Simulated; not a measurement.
**Quasiparticle gap of GeH6CBr3N (CH3NH3GeBr3)**

Aim: the quasiparticle gap of GeH6CBr3N (CH3NH3GeBr3), starting from HSE06.

Calculated with an electronic-structure code; HSE06, then G0W0 on it, plane waves, PAW.

This is a report of a sequence of runs, with most program output left out.

The structure was built from a prototype and need not be the compound's stable phase.

In doubt: masses and optical values from hybrid runs of this build are listed as unsure (step 3), which bears on the screening that GW takes from such a start.

### Step 1. The starting structure

The cell holds 12 atoms: 1 C, 1 N, 6 H, 1 Ge and 3 Br. Its edges and angles: a = 5.559 Å, b = 5.657 Å, c = 5.550 Å, α = 91.0°, β = 89.9°, γ = 82.4°. It derives from Br3C1Ge1H6N1.

The structure was relaxed with PBEsol-D3(BJ). The runs that relaxed it are not among those shown.

The logs state that the PAW files were generated under PBE.

### Step 2. HSE06 levels on the mesh and at listed points

HSE06 mixes in a quarter of exact exchange at short range.

This step: DFT, HSE06, plane waves, PAW; PAW set soft_1.

input.yaml reads:

```yaml
crystal:
  lattice:
    - [5.5467969221, 0.3702694348, 0.0049253558]
    - [0.3702694348, 5.6450359083, -0.046829508]
    - [0.0049253558, -0.046829508, 5.5495500431]
  atoms:
    - { symbol: C, position: [0.9290273899, 0.9115766737, 1.002304231] }
    - { symbol: "N", position: [0.082932378, 0.1051282868, -0.0021496463] }
    - { symbol: H, position: [1.0472006063, 0.7401270702, 1.0007242073] }
    - { symbol: H, position: [0.192228908, 1.0925891574, 0.8439182886] }
    - { symbol: H, position: [0.81193204, -0.0760669468, 0.842588036] }
    - { symbol: H, position: [-0.0238869375, 0.2701527467, -0.0014611858] }
    - { symbol: H, position: [0.8177735738, -0.0694615116, 0.1667816348] }
    - { symbol: H, position: [0.1960831932, 1.0992905295, 0.1481715727] }
    - { symbol: Ge, position: [0.5122581063, 0.510998608, 0.479648026] }
    - { symbol: Br, position: [0.5190301639, 0.4745762345, 0.018859772] }
    - { symbol: Br, position: [0.4382141512, -0.0289307855, 0.4965308816] }
    - { symbol: Br, position: [-0.0332405306, 0.4691841807, 0.5037707734] }
kpoints:
  mp_grid: { grid: [4, 4, 4] }
  band_path:
    path: [[0.0, 0.0, 0.0], [0.5, 0.0, 0.0], [0.5, 0.5, 0.0], [0.5, 0.5, 0.5]]
    npoints: 1
hamiltonian:
  xc: hse06
  pseudopotentials: { kind: paw, paw: { folder: soft_1 } }
scf:
  occupations: { method: fixed }
  n_extra_bands: 8
output:
  eigenvalues: true
```

Started as:

```bash
dft run input.yaml --threads 2 --pin off --max-ram 92160MiB --backend cuda --events-out ev --progress --plain --runs-dir out --devices 1 --max-vram 13GiB
```

It took 50 s on 1 × NVIDIA H100 80GB HBM3 (shared by 6 runs) with 2 threads of AMD EPYC 7R13 (Zen 3), shared host; peak memory 1.7 GiB; 56 s of CPU time.

This step gave:

```
gap                     : 1.661 eV
valence top at          : R
conduction bottom at    : R
least direct gap        : 1.661 eV
exact-exchange fraction : 0.25
```

Over mesh and listed points the gap is 1.661 eV, direct, at k = (0.500, 0.500, 0.500).

### Step 3. One-shot GW

G0W0 replaces the xc potential by a self-energy built once from the orbitals of the start. Levels are corrected in the window of bands that the input names, at points of the mesh.

This step: G0W0 on HSE06, plane waves, PAW; PAW set soft_1.

input.yaml: that of step 2 with these lines changed.

```diff
@@ -20,5 +20,2 @@
   mp_grid: { grid: [4, 4, 4] }
-  band_path:
-    path: [[0.0, 0.0, 0.0], [0.5, 0.0, 0.0], [0.5, 0.5, 0.0], [0.5, 0.5, 0.5]]
-    npoints: 1
 hamiltonian:
@@ -28,4 +25,7 @@
   occupations: { method: fixed }
-  n_extra_bands: 8
-output:
-  eigenvalues: true
+gw:
+  n_empty_bands: 270
+  ecut_chi: 78
+  qp_bands: [v4, c4]
+  qp_kpoints: band_edges
+  screening: { model: contour_deformation }
```

Elapsed: 2.3 min, on 1 × NVIDIA H100 80GB HBM3 (shared by 6 runs) with 2 threads; peak memory 2.7 GiB.

Numbers from this step:

- bands summed: 295
- RPA ε∞ on this mesh (eigenvalues): 4.434, 4.981, 5.305
- plane waves in the screening matrix: 267
- q-points in the mesh: 64
- G0W0 gap over the corrected points: 2.177 eV
- k of the valence top: -0.5, -0.5, -0.5
- k of the conduction bottom: -0.5, -0.5, -0.5
- starting gap on the mesh: 1.661 eV
- Z at the valence top: 0.7937
- Z at the conduction bottom: 0.8014
- least direct G0W0 gap over the corrected points: 2.177 eV

Over 13 of 36 irreducible mesh points the G0W0 gap is 2.177 eV, direct, at k = (-0.500, -0.500, -0.500). The HSE06 gap of this run on the mesh is 1.661 eV. The two states that bound the G0W0 gap lie that far apart at the start, so the correction of the gap is 2.177 − 1.661 = +0.516 eV.

Labels follow the order of the start: v1 is the top filled band, c1 the lowest empty one; levels that stay degenerate share a row, the window can cut a multiplet, doubted levels are not marked in this list, bands outside the window were not corrected, and the list may be a part of the corrected levels. The levels before and after the correction (eV, zero at the valence-band top of each column):

```
       conduction bottom  valence top
HSE06               1.66         0.00
 G0W0               2.18         0.00
```

```
                     level  occupation  energy (eV)
HSE06  (-0.5 -0.5 -0.5) v4           2       -2.626
HSE06  (-0.5 -0.5 -0.5) v3           2       -2.359
HSE06  (-0.5 -0.5 -0.5) v2           2       -2.331
HSE06  (-0.5 -0.5 -0.5) v1           2        0.000
HSE06  (-0.5 -0.5 -0.5) c1           0        1.661
HSE06  (-0.5 -0.5 -0.5) c2           0        1.807
HSE06  (-0.5 -0.5 -0.5) c3           0        2.086
HSE06  (-0.5 -0.5 -0.5) c4           0        5.409
 G0W0  (-0.5 -0.5 -0.5) v4           2       -2.853
 G0W0  (-0.5 -0.5 -0.5) v3           2       -2.577
 G0W0  (-0.5 -0.5 -0.5) v2           2       -2.533
 G0W0  (-0.5 -0.5 -0.5) v1           2        0.000
 G0W0  (-0.5 -0.5 -0.5) c1           0        2.177
 G0W0  (-0.5 -0.5 -0.5) c2           0        2.314
 G0W0  (-0.5 -0.5 -0.5) c3           0        2.581
 G0W0  (-0.5 -0.5 -0.5) c4           0        5.981
```

The parts of the quasiparticle energy for the two states that bound the G0W0 gap, in eV on the run's own scale (QP = start + Σx + Σc − Vxc, with Σc at the quasiparticle energy):

```
             edge                         k  band  start       Σx      Σc      Vxc      Z     QP
      valence top  (-0.500, -0.500, -0.500)    25  3.385  −17.897   0.836  −16.908  0.794  3.231
conduction bottom  (-0.500, -0.500, -0.500)    26  5.046   −8.378  −3.227  −11.967  0.801  5.408
```

For a hybrid start, Vxc holds its share of exact exchange.

### Step 4. Spin-orbit coupling

This run has two-component orbitals with spin-orbit coupling.

This step: DFT, HSE06 with spin-orbit coupling, plane waves, PAW; PAW set soft_1.

input.yaml: that of step 3 with these lines changed.

```diff
@@ -19,13 +19,20 @@
 kpoints:
-  mp_grid: { grid: [4, 4, 4] }
+  mp_grid: { grid: [2, 2, 2] }
+  band_path:
+    path: [[0.0, 0.0, 0.0], [0.5, 0.0, 0.0], [0.5, 0.5, 0.0], [0.5, 0.5, 0.5]]
+    npoints: 1
 hamiltonian:
   xc: hse06
-  pseudopotentials: { kind: paw, paw: { folder: soft_1 } }
+  pseudopotentials: { kind: paw_fr, paw: { folder: soft_1 } }
 scf:
-  occupations: { method: fixed }
-gw:
-  n_empty_bands: 270
-  ecut_chi: 78
-  qp_bands: [v4, c4]
-  qp_kpoints: band_edges
-  screening: { model: contour_deformation }
+  occupations: { method: fermi_dirac, width: 0.02 }
+  n_extra_bands: 16
+magnetization:
+  noncollinear: true
+  spin_orbit: true
+output:
+  eigenvalues: true
+  write_density: true
+  write_potential: true
+  elf: true
+  volumetric_format: npy
```

The job ended after 32 s (1 × NVIDIA H100 80GB HBM3 (shared by 6 runs) with 2 threads; peak memory 1.6 GiB; 31 s of CPU time).

Numbers from this step:

```
gap                     : 1.746 eV
valence top at          : R
conduction bottom at    : R
least direct gap        : 1.746 eV
exact-exchange fraction : 0.25
```

Over mesh and listed points the gap is 1.746 eV, direct, at k = (0.500, 0.500, 0.500). HSE06+SOC against HSE06: 1.746 − 1.661 = +0.085 eV. The runs also differ in mesh (4×4×4 and 2×2×2), so how much of this comes from spin-orbit coupling alone is not known. The spin-orbit run sees mesh and listed points alone, so its gap is an upper bound: the coupling can move an edge off these points, the more so as this crystal has no centre of inversion, and the change over the zone, its sign included where it is small, is not known.

### Step 5. The runs together

Each gap is the least one over the points named; times are wall times on shared hosts, not benchmarks. A G0W0 time includes the run's own self-consistent start. Runs with listed points see these and the mesh alone, so an edge that moves elsewhere is missed. Symmetry makes (0.500, 0.500, 0.500) and (-0.500, -0.500, -0.500) one point.

```
     level   mesh       files, cutoff  bands summed, screening                            points  gap (eV)               valence top         conduction bottom  least direct gap (eV)     time
     HSE06  4×4×4  soft_1 PAW, 420 eV                        -            mesh and listed points     1.661     (0.500, 0.500, 0.500)     (0.500, 0.500, 0.500)                  1.661     50 s
 HSE06+SOC  2×2×2  soft_1 PAW, 420 eV                        -            mesh and listed points     1.746     (0.500, 0.500, 0.500)     (0.500, 0.500, 0.500)                  1.746     32 s
G0W0@HSE06  4×4×4  soft_1 PAW, 420 eV               295, 78 eV  13 of 36 irreducible mesh points     2.177  (-0.500, -0.500, -0.500)  (-0.500, -0.500, -0.500)                  2.177  2.3 min
```

### Step 6. Results

```json
{"HSE06 gap over mesh and listed points": "1.661 eV, direct, at k = (0.500, 0.500, 0.500)", "G0W0@HSE06 gap over 13 of 36 irreducible mesh points": "2.177 eV, direct, at k = (-0.500, -0.500, -0.500)", "HSE06+SOC gap over mesh and listed points": "1.746 eV", "GW settings": "4×4×4 mesh, 270 empty bands, screening to 78 eV, PAW set soft_1 files", "known limits": "finite bands, screening cutoff and k mesh; no spin-orbit coupling in G0W0"}
```

Over 13 of 36 irreducible mesh points the G0W0 gap is 2.177 eV, direct, at k = (-0.500, -0.500, -0.500). The HSE06 gap of this run on the mesh is 1.661 eV. The two states that bound the G0W0 gap lie that far apart at the start, so the correction of the gap is 2.177 − 1.661 = +0.516 eV. The valence state moves by 3.231 − 3.385 = −0.154 eV and the conduction state by 5.408 − 5.046 = +0.362 eV, on the run's own scale; how far single levels stand from their limit in bands is not shown. Both edges that HSE06 shows over mesh and listed points lie at k points where levels were corrected. Levels at other points were not corrected, so a lower G0W0 gap elsewhere in the zone is not ruled out. No second run with other bands and screening cutoff is shown, so the distance to the basis limit is not known. On another start, G0W0@PBEsol runs of this series (4×4×4 mesh, soft_1 PAW; not shown as steps) give 1.661 eV with 172 bands and 52 eV and 1.897 eV with 607 bands and 130 eV. G0W0 on other starts in this series, not shown as steps and not all at these settings: 1.661 eV on PBEsol (4×4×4, soft_1 PAW, 172 bands, 52 eV). HSE06+SOC against HSE06: 1.746 − 1.661 = +0.085 eV. The runs also differ in mesh (4×4×4 and 2×2×2), so how much of this comes from spin-orbit coupling alone is not known. The spin-orbit run sees mesh and listed points alone, so its gap is an upper bound: the coupling can move an edge off these points, the more so as this crystal has no centre of inversion, and the change over the zone, its sign included where it is small, is not known. What spin-orbit coupling does to the G0W0 levels was not computed, so no sum with the G0W0 gap is formed. The G0W0 runs are scalar-relativistic. No pair of G0W0 runs that differ in the mesh alone is shown (4×4×4 is a supercell whose nearest images lie 22 Å apart), so the error from the mesh is not known here. G0W0 is shown with one set of atomic data (soft_1 PAW), so the error from the files is not known here.

[Paths, hosts, dates, memory and timing lines, banners, echoed tables and standing remarks are left out of the program output.]

[Logs are printed without paths, hosts, clocks, repeated set-up lines and the standing remarks that a program may print on its own settings, such as how far it seeks lower states.]

[Runs of the session that timed out or met a known fault of the program may be left out.]

[Cells called generated may have been cut or substituted from an entry of the Crystallography Open Database or the Materials Project.]

[Hosts, paths, dates, database ids (printed as entryN), source tags and the programs' standing remarks are cut or masked in the printed files.]

[Where an RPA ε∞ is given, it is that of the G0W0 mesh and is not shown converged in it. Names of k-points follow the symmetry that the program found, which can be lower than the space group named. Band edges on a path are those of the sampled points; other points can move an edge, and change direct to indirect where valleys lie close.]

[Hybrid gaps are those of their k-mesh and are not shown converged in it.]
